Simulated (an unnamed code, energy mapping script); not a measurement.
# Spin model of TiBr2 monolayer from collinear orders (0.25 electrons a magnetic atom), part 2 of 2

Wanted: the magnetic order of TiBr2 monolayer, its couplings and an estimate of its ordering temperature, by PBE+U (2.55 eV).

PBE with U = 2.55 eV on Ti d, ortho-atomic projectors; plane waves, U on orthogonalised atomic orbitals unless named otherwise, collinear spin, no spin–orbit coupling.

So far. Step 3 (Parallel start in cell A (6 atoms)): The run ends ferromagnetic. Step 4 (Compensated +− start in cell A (6 atoms)): The run ends ferrimagnetic, 114.83 meV a magnetic atom below the parallel order of its cell, a difference that unlike orbital or electronic states can set, not exchange alone (energies taken at zero occupation width, not the printed F).

In doubt: warnings of the run leave room for a lower electronic state (step 10), so energies may not be the lowest and differences between runs may mislead.

### 5. Parallel start in cell B (9 atoms)

A new cell needs its own zero of energy.

input.yaml

```yaml
crystal:
  lattice:
    - [3.62899989, 0.0, 0.0]
    - [-5.443499835, 9.428418285, 0.0]
    - [0.0, 0.0, 18.246]
  atoms:
    - { symbol: Ti, position: [0.0, 0.0, 0.5], spin: 1.0 }
    - { symbol: Ti, position: [0.0, 0.333333333, 0.5], spin: 1.0 }
    - { symbol: Ti, position: [0.0, 0.666666667, 0.5], spin: 1.0 }
    - { symbol: Br, position: [0.666666667, 0.111111111, 0.588951] }
    - { symbol: Br, position: [0.666666667, 0.444444444, 0.588951] }
    - { symbol: Br, position: [0.666666667, 0.777777778, 0.588951] }
    - { symbol: Br, position: [0.333333333, 0.222222222, 0.411049] }
    - { symbol: Br, position: [0.333333333, 0.555555556, 0.411049] }
    - { symbol: Br, position: [0.333333333, 0.888888889, 0.411049] }
magnetization:
  spin_polarized: true
total_charge: -0.75
kpoints:
  mp_grid: { grid: [12, 4, 1] }
hamiltonian:
  xc: pbe
  hubbard:
    sites:
      - { species: Ti, l: d, u_eff: 2.55 }
      - { site: 0, l: d, u_eff: 2.55, starting_ns: [{ spin: up, occupation_matrix: ti1_major }, { spin: down, occupation_matrix: ti1_minor }] }
      - { site: 1, l: d, u_eff: 2.55, starting_ns: [{ spin: up, occupation_matrix: ti1_major }, { spin: down, occupation_matrix: ti1_minor }] }
      - { site: 2, l: d, u_eff: 2.55, starting_ns: [{ spin: up, occupation_matrix: ti1_major }, { spin: down, occupation_matrix: ti1_minor }] }
    projectors: ortho-atomic
    occupation_matrices:
      ti1_major:
        matrix:
          - [0.252, 0.0, 0.0, 0.0, 0.0]
          - [0.0, 0.477, 0.0, 0.0, 0.391]
          - [0.0, 0.0, 0.477, 0.391, 0.0]
          - [0.0, 0.0, 0.391, 0.644, 0.0]
          - [0.0, 0.391, 0.0, 0.0, 0.644]
      ti1_minor:
        matrix:
          - [0.04, 0.0, 0.0, 0.0, 0.0]
          - [0.0, 0.107, 0.0, 0.0, -0.047]
          - [0.0, 0.0, 0.107, -0.047, 0.0]
          - [0.0, 0.0, -0.047, 0.066, 0.0]
          - [0.0, -0.047, 0.0, 0.0, 0.066]
scf:
  occupations: { method: fermi_dirac, width: 0.07 }
output:
  eigenvalues: true
```

Run with:

```sh
dft run input.yaml --threads 4 --pin off --max-ram 8192MiB --backend cpu --events-out ev --progress --plain --runs-dir out
```

Numbers of over 12 decimals in the logs are rounded to 6 here.

Output:

```text
[...]
Crystal: 9 atoms, lattice volume = 624.300 Å³
Basis set: ecut = 420 eV, 12153 PW (Γ)
Bands: 50, of which v1, the nominal top of the filled ones, is band 39 counted from 1 (38 counted from 0)
Symmetry: 12 space group operations
[...]
k-points: 17 of 48
[...]
Starting moments: Σ|m| = 3 μB on 3 of 9 sites
[...]
k-point 0 ↑: bands = [... 35 lower, -1.7443, -0.4507, -0.4507, -0.2076, -0.2076, 0.6641, 0.6641, 1.6098, ... 7 higher]
  k-point 1 ↑: bands = [... 35 lower, -1.8844, -0.5323, -0.3235, -0.1746, -0.0885, 0.4310, 0.8294, 1.6637, ... 7 higher]
  k-point 2 ↑: bands = [... 35 lower, -2.1846, -0.5584, -0.2053, -0.2053, 0.1641, 0.1641, 0.8904, 1.8100, ... 7 higher]
  k-point 16 ↓: bands = [... 35 lower, -2.8359, 2.8594, 2.8594, 3.7522, 3.9755, 4.2674, 4.5006, 4.5006, ... 7 higher]
Occupation matrices written to <dir>
[key lines of the parts left out:]
SCF converged after 27 iterations
Magnetization: 6.4018 μB (42.5759 up, 36.1741 down)
Free energy (F): -24202.158705 eV
Fermi energy:    1.950080 eV
```

It took 67 s on 4 threads of Arm Neoverse V1, shared host; peak memory 1.8 GiB; 4.2 min of CPU time.

The run ends ferromagnetic. For each magnetic atom its energy differs from the parallel run of the first cell by -0.03 meV, an error that one common reference would have brought in.

### 6. Order 4: uncompensated ++−, cell B of 9 atoms

This order reverses 2.67 of the 6 neighbours at 3.63 Å and 4 of the 6 neighbours at 6.29 Å, counted for an average magnetic atom.

Edit input.yaml of step 5 so:

```diff
@@ -8,3 +8,3 @@
     - { symbol: Ti, position: [0.0, 0.333333333, 0.5], spin: 1.0 }
-    - { symbol: Ti, position: [0.0, 0.666666667, 0.5], spin: 1.0 }
+    - { symbol: Ti, position: [0.0, 0.666666667, 0.5], spin: -1.0 }
     - { symbol: Br, position: [0.666666667, 0.111111111, 0.588951] }
@@ -27,3 +27,3 @@
       - { site: 1, l: d, u_eff: 2.55, starting_ns: [{ spin: up, occupation_matrix: ti1_major }, { spin: down, occupation_matrix: ti1_minor }] }
-      - { site: 2, l: d, u_eff: 2.55, starting_ns: [{ spin: up, occupation_matrix: ti1_major }, { spin: down, occupation_matrix: ti1_minor }] }
+      - { site: 2, l: d, u_eff: 2.55, starting_ns: [{ spin: up, occupation_matrix: ti1_minor }, { spin: down, occupation_matrix: ti1_major }] }
     projectors: ortho-atomic
```

Output:

```text
[...]
Crystal: 9 atoms, lattice volume = 624.300 Å³
Basis set: ecut = 420 eV, 12153 PW (Γ)
Bands: 50, of which v1, the nominal top of the filled ones, is band 39 counted from 1 (38 counted from 0)
Symmetry: 4 space group operations
[...]
k-points: 17 of 48
[...]
Starting moments: Σ|m| = 3 μB on 3 of 9 sites
[...]
k-point 0 ↑: bands = [... 35 lower, -1.6728, -0.4998, -0.4139, -0.1527, 0.4591, 1.7387, 1.9403, 2.3675, ... 7 higher]
  k-point 1 ↑: bands = [... 35 lower, -1.7981, -0.5019, -0.3573, -0.0937, 0.4347, 1.8263, 1.9912, 2.3238, ... 7 higher]
  k-point 2 ↑: bands = [... 35 lower, -2.0574, -0.4982, -0.3199, -0.0325, 0.4054, 1.9423, 2.1861, 2.2113, ... 7 higher]
  k-point 16 ↓: bands = [... 35 lower, -2.8120, 0.3974, 0.4397, 2.8195, 3.0838, 3.1070, 4.0934, 4.1429, ... 7 higher]
Occupation matrices written to <dir>
[key lines of the parts left out:]
SCF converged after 34 iterations
Magnetization: 1.6729 μB (40.2114 up, 38.5386 down)
Free energy (F): -24202.386688 eV
Fermi energy:    1.903338 eV
```

Elapsed: 70 s, on 4 threads; peak memory 1.8 GiB.

The run ends ferrimagnetic, 77.06 meV a magnetic atom below the parallel order of its cell, a difference that unlike orbital or electronic states can set, not exchange alone (energies taken at zero occupation width, not the printed F).

### 7. Run 5 (parallel; cell C, 9 atoms)

The parallel order again, as the reference for this cell.

This run holds the same structure in another cell (a 3.629 → 6.286 Å, γ 120.0 → 30.0°).

input.yaml

```yaml
crystal:
  lattice:
    - [0.0, 6.28561219, 0.0]
    - [-5.443499835, 9.428418285, 0.0]
    - [0.0, 0.0, 18.246]
  atoms:
    - { symbol: Ti, position: [0.0, 0.0, 0.5], spin: 1.0 }
    - { symbol: Ti, position: [0.0, 0.333333333, 0.5], spin: 1.0 }
    - { symbol: Ti, position: [0.0, 0.666666667, 0.5], spin: 1.0 }
    - { symbol: Br, position: [0.666666667, 0.666666666, 0.588951] }
    - { symbol: Br, position: [0.666666667, 0.0, 0.588951] }
    - { symbol: Br, position: [0.666666667, 0.333333333, 0.588951] }
    - { symbol: Br, position: [0.333333333, 0.0, 0.411049] }
    - { symbol: Br, position: [0.333333333, 0.333333334, 0.411049] }
    - { symbol: Br, position: [0.333333333, 0.666666667, 0.411049] }
magnetization:
  spin_polarized: true
total_charge: -0.75
kpoints:
  mp_grid: { grid: [11, 11, 1] }
hamiltonian:
  xc: pbe
  hubbard:
    sites:
      - { species: Ti, l: d, u_eff: 2.55 }
      - { site: 0, l: d, u_eff: 2.55, starting_ns: [{ spin: up, occupation_matrix: ti1_major }, { spin: down, occupation_matrix: ti1_minor }] }
      - { site: 1, l: d, u_eff: 2.55, starting_ns: [{ spin: up, occupation_matrix: ti1_major }, { spin: down, occupation_matrix: ti1_minor }] }
      - { site: 2, l: d, u_eff: 2.55, starting_ns: [{ spin: up, occupation_matrix: ti1_major }, { spin: down, occupation_matrix: ti1_minor }] }
    projectors: ortho-atomic
    occupation_matrices:
      ti1_major:
        matrix:
          - [0.252, 0.0, 0.0, 0.0, 0.0]
          - [0.0, 0.477, 0.0, 0.0, 0.391]
          - [0.0, 0.0, 0.477, 0.391, 0.0]
          - [0.0, 0.0, 0.391, 0.644, 0.0]
          - [0.0, 0.391, 0.0, 0.0, 0.644]
      ti1_minor:
        matrix:
          - [0.04, 0.0, 0.0, 0.0, 0.0]
          - [0.0, 0.107, 0.0, 0.0, -0.047]
          - [0.0, 0.0, 0.107, -0.047, 0.0]
          - [0.0, 0.0, -0.047, 0.066, 0.0]
          - [0.0, -0.047, 0.0, 0.0, 0.066]
scf:
  occupations: { method: fermi_dirac, width: 0.07 }
output:
  eigenvalues: true
```

Output:

```text
[...]
Crystal: 9 atoms, lattice volume = 624.300 Å³
Basis set: ecut = 420 eV, 12241 PW (Γ)
Bands: 50, of which v1, the nominal top of the filled ones, is band 39 counted from 1 (38 counted from 0)
Symmetry: 36 space group operations
[...]
k-points: 16 of 121
[...]
Starting moments: Σ|m| = 3 μB on 3 of 9 sites
[...]
k-point 0 ↑: bands = [... 35 lower, -1.7472, -0.2109, -0.2109, 0.4987, 0.4987, 0.4987, 0.4987, 1.6074, ... 7 higher]
  k-point 1 ↑: bands = [... 35 lower, -1.8075, -0.1872, -0.1647, 0.3596, 0.4017, 0.5584, 0.5999, 1.6292, ... 7 higher]
  k-point 2 ↑: bands = [... 35 lower, -1.9707, -0.1293, -0.0739, 0.1533, 0.3128, 0.5457, 0.6985, 1.6914, ... 7 higher]
  k-point 15 ↓: bands = [... 35 lower, -2.4392, 2.8354, 2.9686, 2.9686, 3.2559, 3.2559, 3.7120, 3.9843, ... 7 higher]
Occupation matrices written to <dir>
[key lines of the parts left out:]
SCF converged after 24 iterations
Magnetization: 6.3983 μB (42.5741 up, 36.1759 down)
Free energy (F): -24202.158856 eV
Fermi energy:    1.947239 eV
```

Wall time 53 s (4 threads); peak memory 1.9 GiB.

The run ends ferromagnetic. For each magnetic atom its energy differs from the parallel run of the first cell by -0.13 meV, an error that one common reference would have brought in.

### 8. Run 6 (uncompensated ++−; cell C, 9 atoms)

This order reverses 4 of the 6 neighbours at 3.63 Å and 0 of the 6 neighbours at 6.29 Å, counted for an average magnetic atom.

Edit input.yaml of step 7 so:

```diff
@@ -8,3 +8,3 @@
     - { symbol: Ti, position: [0.0, 0.333333333, 0.5], spin: 1.0 }
-    - { symbol: Ti, position: [0.0, 0.666666667, 0.5], spin: 1.0 }
+    - { symbol: Ti, position: [0.0, 0.666666667, 0.5], spin: -1.0 }
     - { symbol: Br, position: [0.666666667, 0.666666666, 0.588951] }
@@ -27,3 +27,3 @@
       - { site: 1, l: d, u_eff: 2.55, starting_ns: [{ spin: up, occupation_matrix: ti1_major }, { spin: down, occupation_matrix: ti1_minor }] }
-      - { site: 2, l: d, u_eff: 2.55, starting_ns: [{ spin: up, occupation_matrix: ti1_major }, { spin: down, occupation_matrix: ti1_minor }] }
+      - { site: 2, l: d, u_eff: 2.55, starting_ns: [{ spin: up, occupation_matrix: ti1_minor }, { spin: down, occupation_matrix: ti1_major }] }
     projectors: ortho-atomic
```

Output:

```text
[...]
Crystal: 9 atoms, lattice volume = 624.300 Å³
Basis set: ecut = 420 eV, 12241 PW (Γ)
Bands: 50, of which v1, the nominal top of the filled ones, is band 39 counted from 1 (38 counted from 0)
Symmetry: 12 space group operations
[...]
k-points: 16 of 121
[...]
Starting moments: Σ|m| = 3 μB on 3 of 9 sites
[...]
k-point 0 ↑: bands = [... 35 lower, -1.5837, -0.0928, -0.0928, 0.4116, 0.4116, 1.6381, 2.2557, 2.7760, ... 7 higher]
  k-point 1 ↑: bands = [... 35 lower, -1.6356, -0.0765, -0.0730, 0.3821, 0.4151, 1.6800, 2.2740, 2.8063, ... 7 higher]
  k-point 2 ↑: bands = [... 35 lower, -1.7783, -0.0532, -0.0384, 0.3044, 0.4250, 1.8052, 2.3248, 2.7548, ... 7 higher]
  k-point 15 ↓: bands = [... 35 lower, -2.3463, 0.6239, 0.6925, 1.7095, 3.1866, 3.2682, 3.3908, 3.4022, ... 7 higher]
Occupation matrices written to <dir>
[key lines of the parts left out:]
SCF converged after 34 iterations
Magnetization: 1.5421 μB (40.1460 up, 38.6040 down)
Free energy (F): -24202.354085 eV
Fermi energy:    1.836693 eV
```

The job ended after 71 s (4 threads; peak memory 2 GiB).

The run ends ferrimagnetic, 62.68 meV a magnetic atom below the parallel order of its cell, a difference that unlike orbital or electronic states can set, not exchange alone (energies taken at zero occupation width, not the printed F).

### 9. Parallel start in cell D (12 atoms)

The parallel order again, as the reference for this cell.

input.yaml

```yaml
crystal:
  lattice:
    - [0.0, 6.28561219, 0.0]
    - [-7.25799978, 12.57122438, 0.0]
    - [0.0, 0.0, 18.246]
  atoms:
    - { symbol: Ti, position: [0.0, 0.0, 0.5], spin: 1.0 }
    - { symbol: Ti, position: [0.0, 0.25, 0.5], spin: 1.0 }
    - { symbol: Ti, position: [0.0, 0.5, 0.5], spin: 1.0 }
    - { symbol: Ti, position: [0.0, 0.75, 0.5], spin: 1.0 }
    - { symbol: Br, position: [0.666666667, 0.75, 0.588951] }
    - { symbol: Br, position: [0.666666667, 0.0, 0.588951] }
    - { symbol: Br, position: [0.666666667, 0.25, 0.588951] }
    - { symbol: Br, position: [0.666666667, 0.5, 0.588951] }
    - { symbol: Br, position: [0.333333333, 0.0, 0.411049] }
    - { symbol: Br, position: [0.333333333, 0.25, 0.411049] }
    - { symbol: Br, position: [0.333333333, 0.5, 0.411049] }
    - { symbol: Br, position: [0.333333333, 0.75, 0.411049] }
magnetization:
  spin_polarized: true
total_charge: -1.0
kpoints:
  mp_grid: { grid: [12, 6, 1] }
hamiltonian:
  xc: pbe
  hubbard:
    sites:
      - { species: Ti, l: d, u_eff: 2.55 }
      - { site: 0, l: d, u_eff: 2.55, starting_ns: [{ spin: up, occupation_matrix: ti1_major }, { spin: down, occupation_matrix: ti1_minor }] }
      - { site: 1, l: d, u_eff: 2.55, starting_ns: [{ spin: up, occupation_matrix: ti1_major }, { spin: down, occupation_matrix: ti1_minor }] }
      - { site: 2, l: d, u_eff: 2.55, starting_ns: [{ spin: up, occupation_matrix: ti1_major }, { spin: down, occupation_matrix: ti1_minor }] }
      - { site: 3, l: d, u_eff: 2.55, starting_ns: [{ spin: up, occupation_matrix: ti1_major }, { spin: down, occupation_matrix: ti1_minor }] }
    projectors: ortho-atomic
    occupation_matrices:
      ti1_major:
        matrix:
          - [0.252, 0.0, 0.0, 0.0, 0.0]
          - [0.0, 0.477, 0.0, 0.0, 0.391]
          - [0.0, 0.0, 0.477, 0.391, 0.0]
          - [0.0, 0.0, 0.391, 0.644, 0.0]
          - [0.0, 0.391, 0.0, 0.0, 0.644]
      ti1_minor:
        matrix:
          - [0.04, 0.0, 0.0, 0.0, 0.0]
          - [0.0, 0.107, 0.0, 0.0, -0.047]
          - [0.0, 0.0, 0.107, -0.047, 0.0]
          - [0.0, 0.0, -0.047, 0.066, 0.0]
          - [0.0, -0.047, 0.0, 0.0, 0.066]
scf:
  occupations: { method: fermi_dirac, width: 0.07 }
output:
  eigenvalues: true
```

Output:

```text
[...]
Crystal: 12 atoms, lattice volume = 832.400 Å³
Basis set: ecut = 420 eV, 16257 PW (Γ)
Bands: 67, of which v1, the nominal top of the filled ones, is band 53 counted from 1 (52 counted from 0)
Symmetry: 16 space group operations
[...]
k-points: 28 of 72
[...]
Starting moments: Σ|m| = 4 μB on 4 of 12 sites
[...]
k-point 0 ↑: bands = [... 49 lower, -0.2098, -0.2097, 0.2534, 0.2534, 0.5018, 0.5018, 0.8883, 1.6082, ... 10 higher]
  k-point 1 ↑: bands = [... 49 lower, -0.1670, -0.1310, 0.1569, 0.3684, 0.3752, 0.5624, 0.8560, 1.6489, ... 10 higher]
  k-point 2 ↑: bands = [... 49 lower, -0.0307, -0.0051, 0.0778, 0.2357, 0.4998, 0.4998, 0.7661, 1.7619, ... 10 higher]
  k-point 27 ↓: bands = [... 49 lower, 3.2597, 3.2597, 3.2597, 3.3767, 3.3767, 3.3767, 3.3767, 3.8971, ... 10 higher]
Occupation matrices written to <dir>
[key lines of the parts left out:]
SCF converged after 24 iterations
Magnetization: 8.5317 μB (56.7659 up, 48.2341 down)
Free energy (F): -32269.545088 eV
Fermi energy:    1.948157 eV
```

The job ended after 2.1 min (4 threads; peak memory 3.9 GiB; 8.1 min of CPU time).

The run ends ferromagnetic. For each magnetic atom its energy differs from the parallel run of the first cell by -0.11 meV, an error that one common reference would have brought in.

### 10. Compensated ++−− start in cell D (12 atoms)

This order reverses 4 of the 6 neighbours at 3.63 Å and 2 of the 6 neighbours at 6.29 Å, counted for an average magnetic atom.

Edit input.yaml of step 9 so:

```diff
@@ -8,4 +8,4 @@
     - { symbol: Ti, position: [0.0, 0.25, 0.5], spin: 1.0 }
-    - { symbol: Ti, position: [0.0, 0.5, 0.5], spin: 1.0 }
-    - { symbol: Ti, position: [0.0, 0.75, 0.5], spin: 1.0 }
+    - { symbol: Ti, position: [0.0, 0.5, 0.5], spin: -1.0 }
+    - { symbol: Ti, position: [0.0, 0.75, 0.5], spin: -1.0 }
     - { symbol: Br, position: [0.666666667, 0.75, 0.588951] }
@@ -30,4 +30,4 @@
       - { site: 1, l: d, u_eff: 2.55, starting_ns: [{ spin: up, occupation_matrix: ti1_major }, { spin: down, occupation_matrix: ti1_minor }] }
-      - { site: 2, l: d, u_eff: 2.55, starting_ns: [{ spin: up, occupation_matrix: ti1_major }, { spin: down, occupation_matrix: ti1_minor }] }
-      - { site: 3, l: d, u_eff: 2.55, starting_ns: [{ spin: up, occupation_matrix: ti1_major }, { spin: down, occupation_matrix: ti1_minor }] }
+      - { site: 2, l: d, u_eff: 2.55, starting_ns: [{ spin: up, occupation_matrix: ti1_minor }, { spin: down, occupation_matrix: ti1_major }] }
+      - { site: 3, l: d, u_eff: 2.55, starting_ns: [{ spin: up, occupation_matrix: ti1_minor }, { spin: down, occupation_matrix: ti1_major }] }
     projectors: ortho-atomic
```

Output:

```text
[...]
Crystal: 12 atoms, lattice volume = 832.400 Å³
Basis set: ecut = 420 eV, 16257 PW (Γ)
Bands: 67, of which v1, the nominal top of the filled ones, is band 53 counted from 1 (52 counted from 0)
Symmetry: 4 space group operations
[...]
k-points: 28 of 72
[...]
Starting moments: Σ|m| = 4 μB on 4 of 12 sites
[...]
k-point 0 ↑: bands = [... 49 lower, 0.0914, 0.2658, 0.5150, 1.7446, 1.9091, 2.3416, 2.8086, 3.1362, ... 10 higher]
  k-point 1 ↑: bands = [... 49 lower, 0.0974, 0.3134, 0.5190, 1.7999, 1.9334, 2.3502, 2.8754, 3.2270, ... 10 higher]
  k-point 2 ↑: bands = [... 49 lower, 0.1072, 0.3678, 0.5280, 1.8556, 2.1130, 2.3709, 3.0471, 3.0672, ... 10 higher]
  k-point 27 ↓: bands = [... 49 lower, 0.0504, 0.3798, 0.3798, 2.1428, 2.1428, 3.3805, 3.3805, 3.4355, ... 10 higher]
Occupation matrices written to <dir>
[key lines of the parts left out:]
SCF converged after 71 iterations
Magnetization: 0.0027 μB (52.5014 up, 52.4986 down)
Free energy (F): -32269.776803 eV
Fermi energy:    1.912663 eV
```

It took 4.7 min on 4 threads; peak memory 3.9 GiB.

The run ends antiferromagnetic, 52.71 meV a magnetic atom below the parallel order of its cell, a difference that unlike orbital or electronic states can set, not exchange alone (energies taken at zero occupation width, not the printed F).

### 11. The fit

Each energy difference is a sum of couplings weighted by the pairs that the order reverses. A few near shells are fitted to the differences by least squares. Energies are those extrapolated to zero occupation width, not the free energies F.

The orders side by side; each is measured from the parallel order in the same cell and on the same mesh:

```csv
order,atoms,energy (meV a magnetic atom),moments (μB),moments kept as typed,"opposed neighbours at 3.63, 6.29 Å"
parallel in cell A,6,0.00,1.67,yes,"0, 0"
compensated +− in cell A,6,-114.83,1.52 to 1.71,yes,"4, 4"
parallel in cell B,9,0.00,1.67,yes,"0, 0"
uncompensated ++− in cell B,9,-77.06,1.57 to 1.73,yes,"2.67, 4"
parallel in cell C,9,0.00,1.67,yes,"0, 0"
uncompensated ++− in cell C,9,-62.68,1.52 to 1.76,yes,"4, 0"
parallel in cell D,12,0.00,1.67,yes,"0, 0"
compensated ++−− in cell D,12,-52.71,1.62,yes,"4, 2"
```

Couplings from the energies, with E = −Σ J e·e over ordered pairs:

```csv
pair,distance (Å),neighbours,J (meV)
Ti–Ti,3.63,6,-6.57
Ti–Ti,6.29,6,-5.79
```

### 12. Summary of results

```yaml
couplings: not to be trusted
```

**Reading.** Between the runs the occupations of the corrected shell change by more than 0.2 electrons in one orbital, or the parallel runs differ in their moments. Whether a run was caught in another orbital state or the shell answers to the reversal itself, the energy differences hold more than the exchange of fixed moments, so a Heisenberg reading is in doubt. Doping by a uniform background in a small cell leaves no room for polarons or dopant disorder, and added carriers make exchange long-ranged, which a few shells describe poorly.

[Logs and program files are shortened in this print: banners, set-up blocks, solver, clock and traceback lines can be left out without a mark of their own.]

[Logs are printed without paths, hosts, clocks, repeated set-up lines and the standing remarks that a program may print on its own settings, such as how far it seeks lower states.]

[Hosts, paths, dates, database ids (printed as entryN), source tags and the programs' standing remarks are cut or masked in the printed files.]

[Where a cell is said to come from a database of computed structures, the database is the Materials Project.]
